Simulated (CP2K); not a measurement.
# Core excitations of methoxypyrazine

Where do the core excitations of methoxypyrazine lie (C K edge), and which settings decide that?

Program: CP2K 2026.2. Level of theory: linear-response TDDFT with core-valence separation, all-electron GAPW. Results are calculated unless marked as measured.

### 1. Starting point

Bond lengths: C1–O2 1.424 Å, O2–C3 1.379 Å, C3–C4 1.389 Å, C4–N5 1.357 Å, N5–C6 1.352 Å, C6–C7 1.386 Å, C3–N8 1.353 Å, C7–N8 1.354 Å, C1–H9 1.096 Å, C1–H10 1.094 Å, C1–H11 1.096 Å, C4–H12 1.084 Å, C6–H13 1.084 Å, C7–H14 1.084 Å. Angles: C1–O2–C3 113.0°, O2–C1–H9 111.3°, O2–C1–H10 107.7°, O2–C1–H11 111.3°, H9–C1–H10 107.7°, H9–C1–H11 111.1°, H10–C1–H11 107.7°, O2–C3–C4 117.4°, O2–C3–N8 120.4°, C4–C3–N8 122.1°, C3–C4–N5 122.8°, C3–C4–H12 121.2°, N5–C4–H12 116.0°, C4–N5–C6 114.9°.

### 2. Geometry

The start structure is a rough guess, built from the bonding pattern.

Input file run.inp:

```
&GLOBAL
  PROJECT mol
  RUN_TYPE GEO_OPT
  PRINT_LEVEL LOW
  PREFERRED_DIAG_LIBRARY SCALAPACK
&END GLOBAL
&MOTION
  &GEO_OPT
    OPTIMIZER BFGS
    MAX_ITER 60
    MAX_FORCE 6.0E-4
    MAX_DR 6.0E-3
    RMS_DR 3.0E-3
  &END GEO_OPT
&END MOTION
&FORCE_EVAL
  &DFT
    BASIS_SET_FILE_NAME BASIS_MOLOPT_UZH
    POTENTIAL_FILE_NAME POTENTIAL_UZH
    CHARGE 0
    &MGRID
      CUTOFF 320
      REL_CUTOFF 40
    &END MGRID
    &SCF
      EPS_SCF 1.0E-6
      MAX_SCF 60
    &END SCF
    &XC
      &XC_FUNCTIONAL PBE
      &END XC_FUNCTIONAL
    &END XC
  &END DFT
  &SUBSYS
    &CELL
      ABC 14 14 14
      PERIODIC XYZ
    &END CELL
    &TOPOLOGY
      &CENTER_COORDINATES
      &END CENTER_COORDINATES
    &END TOPOLOGY
    &COORD
      C    -2.421300    0.447600   -0.072500
      O    -1.599200   -0.705300   -0.222600
      C    -0.254900   -0.428200   -0.090600
      C     0.633000   -1.488300   -0.220400
      N     1.976800   -1.338000   -0.110600
      C     2.389800   -0.074700    0.135700
      C     1.504600    0.984300    0.265500
      N     0.163800    0.834400    0.155900
      H    -2.318700    0.881200    0.928300
      H    -3.462300    0.131900   -0.192400
      H    -2.208100    1.191300   -0.848300
      H     0.281200   -2.494100   -0.417900
      H     3.460700    0.066800    0.227000
      H     1.854700    1.991100    0.463000
    &END COORD
    &KIND C
      BASIS_SET TZV2P-MOLOPT-PBE-GTH-q4
      POTENTIAL GTH-PBE-q4
    &END KIND
    &KIND O
      BASIS_SET TZV2P-MOLOPT-PBE-GTH-q6
      POTENTIAL GTH-PBE-q6
    &END KIND
    &KIND N
      BASIS_SET TZV2P-MOLOPT-PBE-GTH-q5
      POTENTIAL GTH-PBE-q5
    &END KIND
    &KIND H
      BASIS_SET TZV2P-MOLOPT-PBE-GTH-q1
      POTENTIAL GTH-PBE-q1
    &END KIND
  &END SUBSYS
&END FORCE_EVAL
```

The run is started by

```sh
$ OMP_NUM_THREADS=2 cp2k.psmp -i run.inp -o run.out
```

Numbers of over 12 decimals in the logs are rounded to 6 here.

The log of the run:

```text
 [... set-up and first SCF ...]
    20 DIIS/Diag.  0.39E-06    1.5     0.00000073       -67.8901452435 -1.51E-12
  *** SCF run converged in    20 steps ***
  Electronic density on regular grids:        -41.9999999937        0.0000000063
  Core density on regular grids:               41.9999999974       -0.0000000026
  Total charge density on r-space grids:        0.0000000037
  Total charge density g-space grids:           0.0000000037
  Overlap energy of the core charge distribution:               2.72785e-06
[...]
Total charge density on r-space grids:        0.0000000175
  Total charge density g-space grids:           0.0000000175
  Overlap energy of the core charge distribution:               2.45685e-06
  Self energy of the core charge distribution:               -166.333093
  Core Hamiltonian energy:                                     50.245735
  Hartree energy:                                              67.569452
  Exchange-correlation energy:                                -19.375748
  Total energy:                                               -67.893651
 ENERGY| Total FORCE_EVAL ( QS ) energy [hartree]            -67.893651
```

Run time: 8.1 min. Hardware: 2 threads of Arm Neoverse V2, shared host; peak memory 1.5 GiB.

The optimisation converged. Bond lengths (Å): C1–O2 1.448, O2–C3 1.354, C3–C4 1.415, C3–N8 1.331, C4–N5 1.329, N5–C6 1.352, C6–C7 1.390, C7–N8 1.349, C–H 1.091 to 1.098.

### 3. C K edge, PBEh(45%), aug-cc-pVDZ

One atom of each bonding pattern is excited: C1 (bonded to O and 3 H), C3 (bonded to C, N and O), C4 (bonded to C, N and H), C6 (bonded to C, N and H) and C7 (bonded to C, N and H).

Input file run.inp:

```
&GLOBAL
  PROJECT mol
  RUN_TYPE ENERGY
  PRINT_LEVEL LOW
  PREFERRED_DIAG_LIBRARY SCALAPACK
&END GLOBAL
&FORCE_EVAL
  &DFT
    BASIS_SET_FILE_NAME EMSL_BASIS_SETS
    POTENTIAL_FILE_NAME POTENTIAL
    AUTO_BASIS RI_XAS MEDIUM
    CHARGE 0
    &MGRID
      CUTOFF 300
      REL_CUTOFF 50
      NGRIDS 5
    &END MGRID
    &QS
      METHOD GAPW
    &END QS
    &POISSON
      PERIODIC NONE
      PSOLVER WAVELET
    &END POISSON
    &SCF
      SCF_GUESS ATOMIC
      EPS_SCF 1.0E-07
      MAX_SCF 60
    &END SCF
    &XC
      &XC_FUNCTIONAL
        &HYB_GGA_XC_PBEH
          _BETA 0.45
        &END HYB_GGA_XC_PBEH
      &END XC_FUNCTIONAL
      &HF
        FRACTION 0.45
        &MEMORY
          MAX_MEMORY 4800
        &END MEMORY
      &END HF
    &END XC
    &XAS_TDP
      &DONOR_STATES
        DEFINE_EXCITED BY_INDEX
        ATOM_LIST 1 3 4 6 7
        STATE_TYPES 1s 1s 1s 1s 1s
        N_SEARCH 8
        LOCALIZE
      &END DONOR_STATES
      TAMM_DANCOFF T
      N_EXCITED 30
      GRID C 150 200
      &KERNEL
        RI_REGION 3
        &XC_FUNCTIONAL
          &HYB_GGA_XC_PBEH
            _BETA 0.45
          &END HYB_GGA_XC_PBEH
        &END XC_FUNCTIONAL
        &EXACT_EXCHANGE
          FRACTION 0.45
        &END EXACT_EXCHANGE
      &END KERNEL
    &END XAS_TDP
    &LOCALIZE
    &END LOCALIZE
  &END DFT
  &SUBSYS
    &CELL
      ABC 15 15 15
      PERIODIC NONE
    &END CELL
    &TOPOLOGY
      &CENTER_COORDINATES
      &END CENTER_COORDINATES
    &END TOPOLOGY
    &COORD
      C    -2.454680    0.478115   -0.048009
      O    -1.568406   -0.654984   -0.210721
      C    -0.243215   -0.404265   -0.091269
      C     0.632477   -1.507533   -0.222237
      N     1.948984   -1.355866   -0.119288
      C     2.398610   -0.102285    0.116076
      C     1.527935    0.974280    0.242458
      N     0.189784    0.833276    0.139748
      H    -2.333373    0.924307    0.947475
      H    -3.460804    0.066985   -0.170626
      H    -2.249750    1.242904   -0.808124
      H     0.236817   -2.507742   -0.410231
      H     3.477887    0.028332    0.203147
      H     1.897733    1.984476    0.431601
    &END COORD
    &KIND C
      BASIS_SET aug-cc-pVDZ
      POTENTIAL ALL
    &END KIND
    &KIND O
      BASIS_SET aug-cc-pVDZ
      POTENTIAL ALL
    &END KIND
    &KIND N
      BASIS_SET aug-cc-pVDZ
      POTENTIAL ALL
    &END KIND
    &KIND H
      BASIS_SET aug-cc-pVDZ
      POTENTIAL ALL
    &END KIND
  &END SUBSYS
&END FORCE_EVAL
```

The log of the run:

```text
[banner, memory and clock lines left out]
 [... set-up lines ...]
 [... banner ...]
 TOTAL NUMBERS AND MAXIMUM NUMBERS
  Total number of            - Atomic kinds:                                   4
                             - Atoms:                                         14
                             - Shell sets:                                    94
                             - Shells:                                       102
                             - Primitive Cartesian functions:                178
                             - Cartesian basis functions:                    254
                             - Spherical basis functions:                    238
  Maximum angular momentum of the orbital basis functions:                     2
 SCF PARAMETERS         Density guess:                                    ATOMIC
                        max_scf:                                              60
                        max_scf_history:                                       0
                        max_diis:                                              4
                        eps_scf:                                        1.00E-07
                        eps_scf_history:                                0.00E+00
                        eps_diis:                                       1.00E-01
                        eps_eigval:                                     1.00E-05
                        level_shift [a.u.]:                             0.000000
                        Mixing method:                           DIRECT_P_MIXING
                        No outer SCF
 Extrapolation method: initial_guess
 Number of electrons:                                                         58
 Number of occupied orbitals:                                                 29
 Number of molecular orbitals:                                                29
 Number of orbital functions:                                                238
 Number of independent orbital functions:                                    238
 SCF WAVEFUNCTION OPTIMIZATION
  Step     Update method      Time    Convergence         Total energy    Change
     1 P_Mix/Diag. 0.40E+00   25.7     1.52042850      -380.8946576000 -3.81E+02
     2 P_Mix/Diag. 0.40E+00    4.7     0.84605904      -379.6427381480  1.25E+00
     3 P_Mix/Diag. 0.40E+00    4.8     0.43241963      -379.0722571406  5.70E-01
     4 P_Mix/Diag. 0.40E+00    4.7     0.22226005      -378.7980962537  2.74E-01
     5 P_Mix/Diag. 0.40E+00    4.7     0.11178822      -378.6589358074  1.39E-01
     6 P_Mix/Diag. 0.40E+00    4.7     0.06321735      -378.5848560650  7.41E-02
     7 DIIS/Diag.  0.25E-02    4.8     0.06341015      -378.5439188535  4.09E-02
     8 DIIS/Diag.  0.44E-03    4.8     0.00017605      -378.4878078662  5.61E-02
     9 DIIS/Diag.  0.47E-03    4.8     0.00078189      -378.4878074952  3.71E-07
    10 DIIS/Diag.  0.33E-03    4.8     0.00031803      -378.4878087448 -1.25E-06
    11 DIIS/Diag.  0.15E-03    4.8     0.00011744      -378.4878089043 -1.60E-07
    12 DIIS/Diag.  0.23E-04    4.7     0.00001979      -378.4878089357 -3.14E-08
    13 DIIS/Diag.  0.98E-05    4.7     0.00000900      -378.4878089361 -4.09E-10
    14 DIIS/Diag.  0.41E-05    4.7     0.00000257      -378.4878089362 -7.30E-11
    15 DIIS/Diag.  0.94E-06    4.8     0.00000074      -378.4878089362 -1.03E-11
    16 DIIS/Diag.  0.57E-06    4.8     0.00000050      -378.4878089362 -1.48E-12
    17 DIIS/Diag.  0.26E-06    4.8     0.00000013      -378.4878089362 -9.09E-13
    18 DIIS/Diag.  0.12E-06    4.8     0.00000008      -378.4878089362  5.12E-13
  *** SCF run converged in    18 steps ***
  Electronic density on regular grids:        -43.0838420086       14.9161579914
  Core density on regular grids:               58.0000000000       -0.0000000000
  Hard and soft densities (Lebedev):         -288.7475054564     -273.8313469832
  Total Rho_soft + Rho1_hard - Rho1_soft      -58.0000004818
  Total charge density (r-space):              -0.0000004818
  Total Rho_soft + Rho0_soft (g-space):        -0.0000005693
  Overlap energy of the core charge distribution:               8.537e-06
  Self energy of the core charge distribution:               -322.535851
  Core Hamiltonian energy:                                    -55.165541
  Hartree energy:                                             117.012514
  Exchange-correlation energy:                                -11.852095
  Hartree-Fock Exchange energy:                               -22.242209
  GAPW| Exc from hard and soft atomic rho1:                   -17.220073
  GAPW| local Eh = 1 center integrals:                        -66.484563
  Total energy:                                              -378.487809
  !===========================================================================!
  !                              XAS TDP                                      !
  !    Starting TDDFPT driven X-rays absorption spectroscopy calculations     !
  !===========================================================================!
  # Create and initialize the XAS_TDP environment
 LOCALIZE| The spread relative to a set of orbitals is computed
 LOCALIZE| Orbitals to be localized: Those with index between          1 and        8
 LOCALIZE| Spread defined by the Berry phase operator
[...]
[... set-up lines ...]
  XAS_TDP| Exact Exchange Kernel: Yes
  EXACT_EXCHANGE| Scale: 0.450
  EXACT_EXCHANGE| Potential : Coulomb
  EXACT_EXCHANGE| EPS_SCREENING: 1.0E-08
  XAS_TDP| Overlap matrix occupation:  1.00
  # Localizing core orbitals for better identification
    Spread Functional     sum_in -w_i ln(|z_in|^2)    sum_in w_i(1-|z_in|^2)
                          sum_in w_i(1-|z_in|^2)/n
    Initial Spread (Berry) :                 0.7004549445        0.6999309666
                                             0.0874913708
    Localization by iterative Jacobi rotation
    Localization  for spin   1 converged in      2 iterations
    Spread Functional     sum_in -w_i ln(|z_in|^2)    sum_in w_i(1-|z_in|^2)
                          sum_in w_i(1-|z_in|^2)/n
    Total Spread (Berry) :                   0.6874525787        0.6869503437
                                             0.0858687930
  # Diagonalize localized MOs wrt the KS matrix in the subspace of each excited
    atom for better donor state identification.
  # Assign the relevant subset of the    8  lowest energy MOs to excited atoms
                    Associated    Associated        Distance to   MO spread (Ang^2)
  Spin  MO index    atom index     atom kind    MO center (Ang)   -w_i ln(|z_ij|^2)
     1         4             3             C          9.733E-05           2.756E-02
     1         5             1             C          1.040E-04           2.756E-02
     1         6             7             C          7.815E-05           2.757E-02
     1         7             4             C          6.432E-05           2.757E-02
     1         8             6             C          6.696E-05           2.757E-02
  # Integrating the xc kernel on the atomic grids ...
      Excited atom, natoms in RI_REGION:
                 1                    7
                 3                   11
                 4                    8
                 6                    8
                 7                    8
  # Computing the RI 3-center Coulomb integrals ...
  # Computing the RI 3-center Exchange integrals for batch    1(/   3) of 2 atoms of kind: C
  # Start of calculations for donor state of type 1s for atom   4 of kind C
    The following localized MO(s) have been associated with the donor state(s)
    based on the overlap with the components of a minimal STO basis:
                                             Spin   MO index     overlap(sum)
                                                1          7          0.99105
    The next best overlap for spin 1 is 0.00000 for MO with index    1
    Mulliken population analysis retricted to the associated MO(s) yields:
                                                  Spin  MO index     charge
                                                     1         7      0.991
    Calculations done:
    First singlet XAS excitation energy (eV):                281.499669
  # Start of calculations for donor state of type 1s for atom   6 of kind C
    The following localized MO(s) have been associated with the donor state(s)
    based on the overlap with the components of a minimal STO basis:
                                             Spin   MO index     overlap(sum)
                                                1          8          0.99135
    The next best overlap for spin 1 is 0.00000 for MO with index    1
    Mulliken population analysis retricted to the associated MO(s) yields:
                                                  Spin  MO index     charge
                                                     1         8      0.991
    Calculations done:
    First singlet XAS excitation energy (eV):                281.951466
  # Computing the RI 3-center Exchange integrals for batch    2(/   3) of 1 atoms of kind: C
  # Start of calculations for donor state of type 1s for atom   7 of kind C
    The following localized MO(s) have been associated with the donor state(s)
    based on the overlap with the components of a minimal STO basis:
                                             Spin   MO index     overlap(sum)
                                                1          6          0.99234
    The next best overlap for spin 1 is 0.00000 for MO with index    1
    Mulliken population analysis retricted to the associated MO(s) yields:
                                                  Spin  MO index     charge
                                                     1         6      0.992
    Calculations done:
    First singlet XAS excitation energy (eV):                281.656606
  # Computing the RI 3-center Exchange integrals for batch    3(/   3) of 2 atoms of kind: C
  # Start of calculations for donor state of type 1s for atom   1 of kind C
    The following localized MO(s) have been associated with the donor state(s)
    based on the overlap with the components of a minimal STO basis:
                                             Spin   MO index     overlap(sum)
                                                1          5          0.99354
    The next best overlap for spin 1 is 0.00000 for MO with index    1
    Mulliken population analysis retricted to the associated MO(s) yields:
                                                  Spin  MO index     charge
                                                     1         5      0.994
    Calculations done:
    First singlet XAS excitation energy (eV):                284.866048
  # Start of calculations for donor state of type 1s for atom   3 of kind C
    The following localized MO(s) have been associated with the donor state(s)
    based on the overlap with the components of a minimal STO basis:
                                             Spin   MO index     overlap(sum)
                                                1          4          0.99716
    The next best overlap for spin 1 is 0.00000 for MO with index    1
    Mulliken population analysis retricted to the associated MO(s) yields:
                                                  Spin  MO index     charge
                                                     1         4      0.998
    Calculations done:
    First singlet XAS excitation energy (eV):                283.347842
  !===========================================================================!
  !     End of TDDFPT driven X-rays absorption spectroscopy calculations      !
  !===========================================================================!
 ENERGY| Total FORCE_EVAL ( QS ) energy [hartree]           -378.487809
```

Wall time 2.2 min (2 threads); peak memory 3.3 GiB; 3.9 min of CPU time.

238 basis functions. The leading line of an atom is its first one with 35 % of the strongest within 2.5 eV of its lowest line over the strength cut. The first lines with a strength over 0.0015, states within 0.01 eV together:

```tsv
atom	energy (eV)	states	strength, one atom
C1 (bonded to O and 3 H)	284.95	1	0.0437
	285.70	1	0.0049
	286.10	1	0.0239
	286.24	1	0.0182
	286.87	1	0.0043
	287.04	1	0.0044
	287.82	1	0.0107
C3 (bonded to C, N and O)	283.35	1	0.0602
	284.93	1	0.0052
	287.93	1	0.0111
	288.24	1	0.0069
	289.23	1	0.0027
	289.40	1	0.0037
	289.97	1	0.0150
C4 (bonded to C, N and H)	281.50	1	0.0472
	283.92	1	0.0051
	285.56	1	0.0104
	286.29	1	0.0054
	286.83	1	0.0025
	286.89	1	0.0033
	287.05	1	0.0016
C6 (bonded to C, N and H)	281.95	1	0.0508
	282.98	1	0.0029
	285.11	1	0.0114
	286.11	1	0.0029
	286.60	1	0.0023
	286.87	1	0.0016
	287.30	1	0.0021
C7 (bonded to C, N and H)	281.66	1	0.0537
	283.91	1	0.0030
	285.37	1	0.0126
	286.39	1	0.0027
	286.81	1	0.0029
	287.67	1	0.0019
	287.79	1	0.0073
```

On this uncorrected scale the thresholds (GW2X ionisation energy less its shift, from the run below) lie at C1 287.4, C3 288.9, C4 287.3, C6 287.0 and C7 287.4 eV; lines above them are discretised continuum.

Broadened with Gaussians of full width 0.5 eV, alike atoms added (oscillator strength per eV; rows of zeros left out):

```tsv
E (eV)	sum	C1	C3	C4
281.00	0.006	0.000	0.000	0.006
281.25	0.061	0.000	0.000	0.044
281.50	0.175	0.000	0.000	0.089
281.75	0.197	0.000	0.000	0.044
282.00	0.126	0.000	0.000	0.006
282.25	0.038	0.000	0.000	0.000
282.50	0.004	0.000	0.000	0.000
282.75	0.005	0.000	0.002	0.000
283.00	0.035	0.000	0.030	0.000
283.25	0.104	0.000	0.102	0.000
283.50	0.090	0.000	0.088	0.001
283.75	0.030	0.000	0.019	0.007
284.00	0.015	0.000	0.001	0.009
284.25	0.005	0.000	0.000	0.003
284.50	0.011	0.009	0.001	0.000
284.75	0.066	0.054	0.007	0.000
285.00	0.116	0.082	0.009	0.001
285.25	0.080	0.032	0.003	0.007
285.50	0.053	0.010	0.000	0.019
285.75	0.043	0.023	0.000	0.014
286.00	0.075	0.062	0.000	0.006
286.25	0.090	0.069	0.000	0.010
286.50	0.050	0.026	0.000	0.009
286.75	0.041	0.012	0.000	0.012
287.00	0.042	0.015	0.000	0.012
287.25	0.031	0.008	0.002	0.005
287.50	0.045	0.010	0.004	0.003
287.75	0.087	0.030	0.016	0.005
288.00	0.114	0.041	0.028	0.021
288.25	0.114	0.039	0.022	0.038
288.50	0.098	0.047	0.011	0.023
288.75	0.077	0.036	0.005	0.008
289.00	0.059	0.014	0.006	0.009
289.25	0.058	0.010	0.011	0.012
289.50	0.061	0.007	0.012	0.010
289.75	0.076	0.003	0.021	0.009
290.00	0.088	0.002	0.038	0.013
290.25	0.083	0.005	0.037	0.022
290.50	0.066	0.005	0.027	0.018
```

(Part 1 of 3 ends here.)

[Banner, clock and machine lines of the logs are left out without a mark of their own.]

[Logs are printed without paths, hosts, clocks, repeated set-up lines and the standing remarks that a program may print on its own settings, such as how far it seeks lower states.]

[Hosts, paths, dates, database ids (printed as entryN), source tags and the programs' standing remarks are cut or masked in the printed files.]
